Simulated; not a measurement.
# Pd(111) / 4.5 Å vacuum / Pd(111): how long must the leads be?

Aim: the cost and the error of short leads in a biased run of Pd(111) / 4.5 Å vacuum / Pd(111).

Calculated with an electronic-structure code; plane-wave DFT, PBE, PAW files; density and current solved under bias between two reservoirs (Landauer), atoms on ideal sites.

## (1) The structure

The cell holds 20 atoms: 20 Pd. Cell: a = 2.751 Å, b = 2.751 Å, c = 58.924 Å, α = 90.0°, β = 90.0°, γ = 120.0°. It derives from Pd. Regions: left lead, 10 atoms (10 Pd); right lead, 10 atoms (10 Pd). Vacuum lies along c.

## (2) Leads of 20.2 Å

The density is solved on a 8×8 mesh with one point along the slab's normal, since vacuum closes the cell; the transmission takes a finer 18×18 mesh, because tunnelling weighs small parts of the zone. The current is taken at 300 K, and the energy step of 0.036 eV resolves that Fermi function; the density is filled with the wider smearing of 0.1 eV, which the coarser mesh needs. The outer part of each lead acts as a reservoir. Here each lead spans 20.2 Å between its outer planes; longer leads screen the junction better and cost more bands and plane waves.

File input.yaml:

```yaml
crystal:
  lattice:
    - [2.7505039575, 0.0, 0.0]
    - [-1.3752519787, 2.3820063004, 0.0]
    - [0.0, 0.0, 58.9239873877]
  atoms:
    - { symbol: Pd, position: [0.0, 0.0, 0.11879712] }
    - { symbol: Pd, position: [0.3333333333, 0.6666666667, 0.1569102413] }
    - { symbol: Pd, position: [0.6666666667, 0.3333333333, 0.1950233625] }
    - { symbol: Pd, position: [0.0, 0.0, 0.2331364838] }
    - { symbol: Pd, position: [0.3333333333, 0.6666666667, 0.2712496051] }
    - { symbol: Pd, position: [0.6666666667, 0.3333333333, 0.3093627263] }
    - { symbol: Pd, position: [0.0, 0.0, 0.3474758476] }
    - { symbol: Pd, position: [0.3333333333, 0.6666666667, 0.3855889689] }
    - { symbol: Pd, position: [0.6666666667, 0.3333333333, 0.4237020902] }
    - { symbol: Pd, position: [0.0, 0.0, 0.4618152114] }
    - { symbol: Pd, position: [0.6666666667, 0.3333333333, 0.5381847886] }
    - { symbol: Pd, position: [0.0, 0.0, 0.5762979098] }
    - { symbol: Pd, position: [0.3333333333, 0.6666666667, 0.6144110311] }
    - { symbol: Pd, position: [0.6666666667, 0.3333333333, 0.6525241524] }
    - { symbol: Pd, position: [0.0, 0.0, 0.6906372737] }
    - { symbol: Pd, position: [0.3333333333, 0.6666666667, 0.7287503949] }
    - { symbol: Pd, position: [0.6666666667, 0.3333333333, 0.7668635162] }
    - { symbol: Pd, position: [0.0, 0.0, 0.8049766375] }
    - { symbol: Pd, position: [0.3333333333, 0.6666666667, 0.8430897587] }
    - { symbol: Pd, position: [0.6666666667, 0.3333333333, 0.88120288] }
kpoints:
  mp_grid: { grid: [8, 8, 1] }
hamiltonian:
  xc: pbe
scf:
  occupations: { method: fermi_dirac, width: 0.1 }
  max_iter: 80
output:
  current_voltage:
    leads: [[4, 5], [14, 15]]
    bias: [0.5]
    kmesh: [18, 18]
    de: 0.036
    electrode_ends: [9, 10]
  write_potential: true
  write_density: true
  volumetric_format: npy
```

On the command line:

```bash
dft run input.yaml --threads 4 --pin off --max-ram 15360MiB --backend cpu --events-out ev --progress --plain --runs-dir out
```

Numbers of over 12 decimals in the logs are rounded to 6 here.

Output:

```text
Engine: dft, x86_64-unknown-linux-gnu
Pseudopotentials: kind: paw
Pseudopotential: Pd, paw, valence charge 18, recommended cutoff 420 eV (normal), Pd.paw
Functional definition: PBE
  parameter kappa = 0.804
  parameter beta = 0.066725
  exchange = pbe_x(kappa = kappa, mu = beta*pi^2/3)
  correlation = pbe_c(beta = beta)
Crystal: 20 atoms, lattice volume = 386.053 Å³
Basis set: ecut = 420 eV, 7547 PW (Γ)
Bands: 216, of which v1, the nominal top of the filled ones, is band 180 counted from 1 (179 counted from 0)
Symmetry: 12 space group operations
Space group: P-3m1 (ITA 164), of the structure as read, at distance tolerance 7.3e-5 Å
k-points: 10 of 64
Non-local potential: Pd, projectors of the file, l = 0: 2, l = 1: 2, l = 2: 2, l = 3: 1
PAW form: soft (Blöchl's): semilocal exchange-correlation on the pseudo side does not see the compensation charge
PAW one-centre angular grid: Pd, 590 points (default); XC on 64 Gauss nodes
Initial density: superposition of atomic densities (neutral atoms: chi_scale 0, normalization atom), corrected by the library's trained network
Initial wavefunctions: pseudopotential atomic-orbital guess
Functional: x = pbe(κ = 0.804, μ = 0.219515), c = pbe(β = 0.066725)
SCF iter   1: F=—  HF=-139455.258019 eV  |F-HF|=—  |Δ(HF+E_count)|=         —  Δρ=1.58e-2  dr2=4.06e1  ethr=1.77e-3  ⟨swp⟩=6.1  Hψ=7997  notcnv=0  defer=99
preconditioner: auto → LDOS  [metal: Δε(μ)=0.022 eV  Ē_g=8.042 eV  σ=0.100 eV  W_gap=0.06  n_scr=116 (ndim 8)  ℏωp=26.7 eV  f_vac=0.218  D(μ)=37.37/eV (n_scr^D=444)  β→1.0]
SCF iter   2: F=—  HF=-139455.143333 eV  |F-HF|=—  |Δ(HF+E_count)|=   1.15e-1  Δρ=6.03e-3  dr2=1.37e0  ethr=1.77e-3  ⟨swp⟩=1.9  Hψ=2544  notcnv=0  defer=128
SCF iter   3: F=—  HF=-139455.116666 eV  |F-HF|=—  |Δ(HF+E_count)|=   2.67e-2  Δρ=1.60e-3  dr2=9.97e-2  ethr=3.80e-4  ⟨swp⟩=1.6  Hψ=2036  notcnv=0  defer=158
SCF iter   4: F=—  HF=-139455.119310 eV  |F-HF|=—  |Δ(HF+E_count)|=   2.64e-3  Δρ=7.45e-4  dr2=1.70e-2  ethr=2.77e-5  ⟨swp⟩=1.3  Hψ=2010  notcnv=0  defer=158
SCF iter   5: F=—  HF=-139455.119418 eV  |F-HF|=—  |Δ(HF+E_count)|=   1.08e-4  Δρ=5.46e-4  dr2=1.71e-3  ethr=4.73e-6  ⟨swp⟩=2.0  Hψ=2543  notcnv=0  defer=158
SCF iter   6: F=—  HF=-139455.119198 eV  |F-HF|=—  |Δ(HF+E_count)|=   2.20e-4  Δρ=2.06e-4  dr2=3.54e-4  ethr=4.75e-7  ⟨swp⟩=2.0  Hψ=2856  notcnv=0  defer=158
SCF iter   7: F=—  HF=-139455.119225 eV  |F-HF|=—  |Δ(HF+E_count)|=   2.69e-5  Δρ=2.17e-4  dr2=4.87e-4  ethr=9.83e-8  ⟨swp⟩=2.8  Hψ=3696  notcnv=0  defer=158
SCF iter   8: F=—  HF=-139455.119161 eV  |F-HF|=—  |Δ(HF+E_count)|=   6.42e-5  Δρ=9.63e-5  dr2=7.74e-5  ethr=9.83e-8  ⟨swp⟩=2.0  Hψ=2848  notcnv=0  defer=158
SCF iter   9: F=—  HF=-139455.119017 eV  |F-HF|=—  |Δ(HF+E_count)|=   1.44e-4  Δρ=1.85e-5  dr2=6.87e-6  ethr=2.15e-8  ⟨swp⟩=2.1  Hψ=3100  notcnv=0  defer=135
SCF iter  10: F=—  HF=-139455.119016 eV  |F-HF|=—  |Δ(HF+E_count)|=   4.25e-7  Δρ=7.63e-6  dr2=6.21e-7  ethr=1.91e-9  ⟨swp⟩=2.0  Hψ=3000  notcnv=0  defer=135
SCF iter  11: F=—  HF=-139455.119016 eV  |F-HF|=—  |Δ(HF+E_count)|=   2.34e-8  Δρ=4.05e-6  dr2=1.83e-7  ethr=2.78e-11  ⟨swp⟩=11.7  Hψ=8117  notcnv=0
SCF iter  12: F=-139455.119016 eV  HF=-139455.119016 eV  |F-HF|=4.68e-8  |Δ(HF+E_count)|=   6.93e-9  Δρ=1.64e-6  dr2=5.01e-8  ethr=2.78e-11  ⟨swp⟩=2.6  Hψ=4264  notcnv=0
SCF 1 converged in 12 iterations: F = -139455.119016 eV  dr2 = 5.01e-8
  greatest PAW one-centre occupation: 0.999 electrons in one spin orbital (limit 2), on the Pd atom at site 19 (counted from 0), in its partial waves of l = 0
bias +0 V, iteration  1: dr2 2.53e-1 eV, mean Fermi level 13.9635 eV
bias +0 V, iteration  2: dr2 1.26e-2 eV, mean Fermi level 13.9577 eV
bias +0 V, iteration  3: dr2 5.63e-3 eV, mean Fermi level 13.9668 eV
bias +0 V, iteration  4: dr2 8.56e-4 eV, mean Fermi level 13.9631 eV
bias +0 V, iteration  5: dr2 6.78e-5 eV, mean Fermi level 13.9634 eV
bias +0 V, iteration  6: dr2 2.34e-5 eV, mean Fermi level 13.9639 eV
bias +0 V, iteration  7: dr2 3.55e-6 eV, mean Fermi level 13.9637 eV
bias +0 V, iteration  8: dr2 6.87e-7 eV, mean Fermi level 13.9637 eV
bias +0 V, iteration  9: dr2 9.72e-8 eV, mean Fermi level 13.9637 eV
bias +0.5 V, iteration  1: dr2 1.68e3 eV, mean Fermi level 14.0132 eV
bias +0.5 V, iteration  2: dr2 4.05e2 eV, mean Fermi level 13.9622 eV
bias +0.5 V, iteration  3: dr2 3.01e0 eV, mean Fermi level 13.9748 eV
bias +0.5 V, iteration  4: dr2 1.07e0 eV, mean Fermi level 13.9661 eV
bias +0.5 V, iteration  5: dr2 1.86e-2 eV, mean Fermi level 13.9644 eV
bias +0.5 V, iteration  6: dr2 7.78e-3 eV, mean Fermi level 13.9641 eV
bias +0.5 V, iteration  7: dr2 2.31e-3 eV, mean Fermi level 13.9642 eV
bias +0.5 V, iteration  8: dr2 1.50e-4 eV, mean Fermi level 13.9646 eV
bias +0.5 V, iteration  9: dr2 2.03e-5 eV, mean Fermi level 13.9644 eV
bias +0.5 V, iteration 10: dr2 8.85e-6 eV, mean Fermi level 13.9644 eV
bias +0.5 V, iteration 11: dr2 8.42e-7 eV, mean Fermi level 13.9644 eV
bias +0.5 V, iteration 12: dr2 3.26e-7 eV, mean Fermi level 13.9644 eV
bias +0.5 V, iteration 13: dr2 4.54e-8 eV, mean Fermi level 13.9644 eV
transmission: 128 of 1258 steps passed
transmission: 252 of 1258 steps passed
[...]
transmission: 1258 of 1258 steps passed
WARN: The output density's exchange-correlation potential varies sharply where the density is thin. Do not read a vacuum level from v_tot or v_xc, or from such a field of the output density. On a cell that repeats whose density bears no net charge and no dipole along the vacuum's axis use v_es (v_loc + v_h of the components); under efield.dipole_correction with no amplitude use v_es + v_field, which holds any externa [...]
SCF converged after 12 iterations
Free energy (F): -139455.119016 eV
Harris-Foulkes:  -139455.119016 eV  (|F-HF|=4.68e-8)
Internal energy: -139453.876111 eV  (E = F + TS)
E sigma→0 (E₀):  -139454.497564 eV
Entropy (-TS):   -1.242906 eV (-62.145 meV/atom)
Fermi energy:    13.958791 eV
--- Per-component energies (eV) ---
  E_band       = -4825.260571
  E_kinetic    = 10279.882677
  E_local      = -631798.802639  (includes V_loc(G=0)·N_el)
  E_nonlocal   = 4346.124228
  E_hartree    = 311585.900324
  E_xc         = -3373.566870
  E_vxc        = -4232.435688  (∫ρ·V_xc dr)
  E_paw        = -75006.845068  (= ΣΔE_a)
  E_vpaw       = -6591.779814  (= ΣTr[D̂ρ^β])
  E_aug_tail   = 0.004625  (compensation charges beyond the density's cutoff)
  E_ewald      = 244513.426613
  E_smearing   = -1.242906  (= −TS)
  E_closure    = -0.000000  (closes the sum)
  Σ components = -139455.119016   (vs F -139455.119016, Δ=0.00e0)
--- Band table (eV; the first three rows and the last of 10) ---
  k-point 0: bands = [... 176 lower, 13.1212, 13.1216, 13.1216, 13.1769, 13.3842, 13.3842, 13.3846, 13.3846, ... 32 higher]
  k-point 1: bands = [... 176 lower, 12.9489, 12.9501, 13.0888, 13.1456, 13.1461, 13.2029, 13.4009, 13.4014, ... 32 higher]
  k-point 2: bands = [... 176 lower, 13.1154, 13.1179, 13.2256, 13.2261, 13.4244, 13.4252, 13.6441, 13.6705, ... 32 higher]
  k-point 9: bands = [... 176 lower, 13.9015, 13.9025, 13.9026, 13.9032, 18.7890, 18.7892, 18.8585, 18.8598, ... 32 higher]
--- Current–voltage curve ---
  leads      : [4, 5] from 7.00 to 27.21 and [14, 15] from 31.71 to 51.92 Å, reservoirs outside 19.86 and 39.06
  electrodes : end at 27.21 and 31.71 Å
  density    : 251 bands, filled at a thermal energy of 1.000e-1 eV; current at 300 K
  bias (V)   current (A)   every other point   every other energy   edges, levels   drop (V)   electrons moved   misfit (meV)   iterations
        +0      0.0000e0            0.0000e0             0.0000e0        0.0000e0     +0.000            0.00e0           47.2   9
      +0.5     4.1255e-6           4.0492e-6            4.1235e-6       8.0348e-9     +0.483           8.21e-3           49.4   13
  At 0 V the conductance is 7.8010e-6 S, 1.1907e14 S/m².
```

Run time: 2.5 min. Hardware: 4 threads of Intel Xeon Platinum 8488C (Sapphire Rapids), shared host; peak memory 2.9 GiB; 8.4 min of CPU time.

The run finished; it serves as a test, and its numbers are not taken as the result.

## (3) Leads of 22.5 Å

Here each lead spans 22.5 Å between its outer planes; longer leads screen the junction better and cost more bands and plane waves.

System of this step: Pd(111) / 4.5 Å vacuum / Pd(111). The cell holds 22 atoms: 22 Pd. Its edges and angles: a = 2.751 Å, b = 2.751 Å, c = 63.416 Å, α = 90.0°, β = 90.0°, γ = 120.0°. It derives from Pd. Regions: left lead, 11 atoms (11 Pd); right lead, 11 atoms (11 Pd). Vacuum lies along c.

File input.yaml:

```yaml
crystal:
  lattice:
    - [2.7505039575, 0.0, 0.0]
    - [-1.3752519787, 2.3820063004, 0.0]
    - [0.0, 0.0, 63.4155415419]
  atoms:
    - { symbol: Pd, position: [0.0, 0.0, 0.1103830359] }
    - { symbol: Pd, position: [0.3333333333, 0.6666666667, 0.1457967062] }
    - { symbol: Pd, position: [0.6666666667, 0.3333333333, 0.1812103764] }
    - { symbol: Pd, position: [0.0, 0.0, 0.2166240467] }
    - { symbol: Pd, position: [0.3333333333, 0.6666666667, 0.2520377169] }
    - { symbol: Pd, position: [0.6666666667, 0.3333333333, 0.2874513872] }
    - { symbol: Pd, position: [0.0, 0.0, 0.3228650574] }
    - { symbol: Pd, position: [0.3333333333, 0.6666666667, 0.3582787277] }
    - { symbol: Pd, position: [0.6666666667, 0.3333333333, 0.3936923979] }
    - { symbol: Pd, position: [0.0, 0.0, 0.4291060682] }
    - { symbol: Pd, position: [0.3333333333, 0.6666666667, 0.4645197385] }
    - { symbol: Pd, position: [0.0, 0.0, 0.5354802615] }
    - { symbol: Pd, position: [0.3333333333, 0.6666666667, 0.5708939318] }
    - { symbol: Pd, position: [0.6666666667, 0.3333333333, 0.6063076021] }
    - { symbol: Pd, position: [0.0, 0.0, 0.6417212723] }
    - { symbol: Pd, position: [0.3333333333, 0.6666666667, 0.6771349426] }
    - { symbol: Pd, position: [0.6666666667, 0.3333333333, 0.7125486128] }
    - { symbol: Pd, position: [0.0, 0.0, 0.7479622831] }
    - { symbol: Pd, position: [0.3333333333, 0.6666666667, 0.7833759533] }
    - { symbol: Pd, position: [0.6666666667, 0.3333333333, 0.8187896236] }
    - { symbol: Pd, position: [0.0, 0.0, 0.8542032938] }
    - { symbol: Pd, position: [0.3333333333, 0.6666666667, 0.8896169641] }
kpoints:
  mp_grid: { grid: [8, 8, 1] }
hamiltonian:
  xc: pbe
scf:
  occupations: { method: fermi_dirac, width: 0.1 }
  max_iter: 80
output:
  current_voltage:
    leads: [[4, 5], [15, 16]]
    bias: [0.5]
    kmesh: [18, 18]
    de: 0.036
    electrode_ends: [10, 11]
  write_potential: true
  write_density: true
  volumetric_format: npy
```

Output:

```text
[...]
Crystal: 22 atoms, lattice volume = 415.481 Å³
Basis set: ecut = 420 eV, 8125 PW (Γ)
Bands: 238, of which v1, the nominal top of the filled ones, is band 198 counted from 1 (197 counted from 0)
Symmetry: 12 space group operations
[...]
k-points: 10 of 64
[...]
SCF iter   1: F=—  HF=-153400.975816 eV  |F-HF|=—  |Δ(HF+E_count)|=         —  Δρ=1.57e-2  dr2=4.91e1  ethr=1.77e-3  ⟨swp⟩=6.2  Hψ=8901  notcnv=0  defer=120
[...]
SCF iter  12: F=-153400.827734 eV  HF=-153400.827734 eV  |F-HF|=5.15e-8  |Δ(HF+E_count)|=   3.49e-9  Δρ=1.66e-6  dr2=5.36e-8  ethr=2.53e-11  ⟨swp⟩=11.0  Hψ=7576  notcnv=0
SCF 1 converged in 12 iterations: F = -153400.827734 eV  dr2 = 5.36e-8
[...]
bias +0 V, iteration  1: dr2 1.86e-1 eV, mean Fermi level 14.3896 eV
bias +0 V, iteration  2: dr2 5.14e-3 eV, mean Fermi level 14.3844 eV
bias +0 V, iteration  3: dr2 2.37e-3 eV, mean Fermi level 14.3923 eV
bias +0 V, iteration  4: dr2 3.76e-4 eV, mean Fermi level 14.3895 eV
bias +0 V, iteration  5: dr2 4.33e-5 eV, mean Fermi level 14.3895 eV
bias +0 V, iteration  6: dr2 9.05e-6 eV, mean Fermi level 14.3899 eV
bias +0 V, iteration  7: dr2 1.18e-6 eV, mean Fermi level 14.3899 eV
bias +0 V, iteration  8: dr2 1.95e-7 eV, mean Fermi level 14.3898 eV
bias +0 V, iteration  9: dr2 4.42e-8 eV, mean Fermi level 14.3898 eV
bias +0.5 V, iteration  1: dr2 2.18e3 eV, mean Fermi level 14.4379 eV
bias +0.5 V, iteration  2: dr2 4.10e2 eV, mean Fermi level 14.3824 eV
bias +0.5 V, iteration  3: dr2 7.91e0 eV, mean Fermi level 14.4001 eV
bias +0.5 V, iteration  4: dr2 1.25e0 eV, mean Fermi level 14.3916 eV
bias +0.5 V, iteration  5: dr2 3.34e-3 eV, mean Fermi level 14.3898 eV
bias +0.5 V, iteration  6: dr2 1.48e-2 eV, mean Fermi level 14.3897 eV
bias +0.5 V, iteration  7: dr2 4.65e-3 eV, mean Fermi level 14.3901 eV
bias +0.5 V, iteration  8: dr2 1.05e-4 eV, mean Fermi level 14.3902 eV
bias +0.5 V, iteration  9: dr2 4.40e-5 eV, mean Fermi level 14.3901 eV
bias +0.5 V, iteration 10: dr2 1.59e-4 eV, mean Fermi level 14.3898 eV
bias +0.5 V, iteration 11: dr2 2.89e-6 eV, mean Fermi level 14.3900 eV
bias +0.5 V, iteration 12: dr2 1.80e-7 eV, mean Fermi level 14.3900 eV
bias +0.5 V, iteration 13: dr2 1.58e-7 eV, mean Fermi level 14.3900 eV
bias +0.5 V, iteration 14: dr2 1.82e-8 eV, mean Fermi level 14.3900 eV
transmission: 128 of 1258 steps passed
transmission: 252 of 1258 steps passed
[...]
transmission: 1258 of 1258 steps passed
[...]
SCF converged after 12 iterations
Free energy (F): -153400.827734 eV
[...]
Internal energy: -153399.450442 eV  (E = F + TS)
E sigma→0 (E₀):  -153400.139088 eV
Entropy (-TS):   -1.377292 eV (-62.604 meV/atom)
Fermi energy:    14.386377 eV
[...]
--- Band table (eV; the first three rows and the last of 10) ---
  k-point 0: bands = [... 194 lower, 13.6288, 13.6398, 13.6398, 13.6402, 13.6402, 13.8166, 13.8815, 13.8815, ... 36 higher]
  k-point 1: bands = [... 194 lower, 13.3969, 13.4539, 13.4543, 13.5010, 13.6616, 13.6621, 13.7036, 13.8099, ... 36 higher]
  k-point 2: bands = [... 194 lower, 13.5902, 13.5907, 13.7139, 13.7144, 13.8095, 13.8915, 13.9229, 13.9237, ... 36 higher]
  k-point 9: bands = [... 194 lower, 14.3253, 14.3253, 14.3386, 14.3397, 19.2100, 19.2102, 19.2658, 19.2666, ... 36 higher]
--- Current–voltage curve ---
[...]
electrodes : end at 29.46 and 33.96 Å
  density    : 276 bands, filled at a thermal energy of 1.000e-1 eV; current at 300 K
[...]
At 0 V the conductance is 7.7830e-6 S, 1.1879e14 S/m².
```

Elapsed: 2.7 min, on 4 threads; peak memory 3.4 GiB.

Numbers from this step:

| Item | Value |
| --- | --- |
| free energy | -153400.8277 eV |
| energy at zero smearing | -153400.1391 eV |
| Fermi energy | 14.39 eV |
| conductance at 0 V | 1.19e14 S/m² |
| conductance at 0 V per cell | 0.1005 G₀ |
| current at 0.5 V | 4.13e-6 A |
| voltage drop at 0.5 V | 0.4841 V |
| cell area | 6.552 Å² |
| I/V at the lowest positive bias, per cell | 0.1065 G₀ |

Cell area 6.552 Å². Table of current through one cell, I by bias:

```
bias (V)  current through one cell, I (μA)
   0.000                                 0
   0.500                              4.13
```

Curves for up to five of the biases; the window between the two Fermi levels is ±V/2. The transmission per spin, zone mean by energy, zero at the mean Fermi level; read off at these points:

```
energy (eV)     0 V   0.5 V
     -0.540       -   0.164
     -0.504       -   0.155
     -0.432       -   0.143
     -0.396       -   0.131
     -0.324       -   0.117
     -0.288   0.157   0.124
     -0.216   0.153   0.119
     -0.180   0.137   0.115
     -0.144   0.132   0.112
     -0.072   0.111   0.108
     -0.036   0.103   0.107
      0.000  0.0983   0.106
      0.036  0.0977   0.107
      0.072  0.0944   0.102
      0.144  0.0945  0.0972
      0.180  0.0948  0.0967
      0.216  0.0955  0.0974
      0.288  0.0969  0.0979
      0.324       -  0.0983
      0.396       -   0.101
      0.432       -   0.102
      0.504       -   0.105
      0.540       -   0.106
```

Open channels of the leads at 0 V, zone mean against energy, zero at the Fermi level:

```
energy (eV)  channels left  channels right
     -0.288           1.98            1.98
     -0.252           2.13            2.13
     -0.216           2.02            2.02
     -0.180           1.94            1.94
     -0.144           1.83            1.83
     -0.108           1.78            1.78
     -0.072           1.59            1.59
     -0.036           1.43            1.43
      0.000           1.30            1.30
      0.036           1.02            1.02
      0.072           1.04            1.04
      0.108          0.910           0.910
      0.144          0.910           0.910
      0.180          0.781           0.781
      0.216          0.651           0.651
      0.252          0.568           0.568
      0.288          0.485           0.485
```

Hartree potential energy less that at 0 V, planar mean, 0.5 V against z:

```
z (Å)  Hartree potential energy less that at 0 V, planar mean, 0.5 V (eV)
    2                                                              0.0890
    4                                                               0.180
    6                                                               0.249
    8                                                               0.249
   10                                                               0.249
   12                                                               0.248
   14                                                               0.248
   16                                                               0.249
   18                                                               0.247
   20                                                               0.243
   22                                                               0.240
   24                                                               0.239
   26                                                               0.239
   28                                                               0.238
   30                                                               0.239
   32                                                             -0.0579
   34                                                              -0.244
   36                                                              -0.246
   38                                                              -0.243
   40                                                              -0.240
   42                                                              -0.238
   44                                                              -0.239
   46                                                              -0.242
   48                                                              -0.245
   50                                                              -0.248
   52                                                              -0.249
   54                                                              -0.250
   56                                                              -0.250
   58                                                              -0.238
   60                                                              -0.159
   62                                                             -0.0675
```

The biased cycles converged, and the potential of a lead differs from one period to the next by at most 26 meV, within some hundredths of an eV as wanted.

(Continued in part 2 of 2.)

[Logs are printed without paths, hosts, clocks, repeated set-up lines and the standing remarks that a program may print on its own settings, such as how far it seeks lower states.]

[Hosts, paths, dates, database ids (printed as entryN), source tags and the programs' standing remarks are cut or masked in the printed files.]
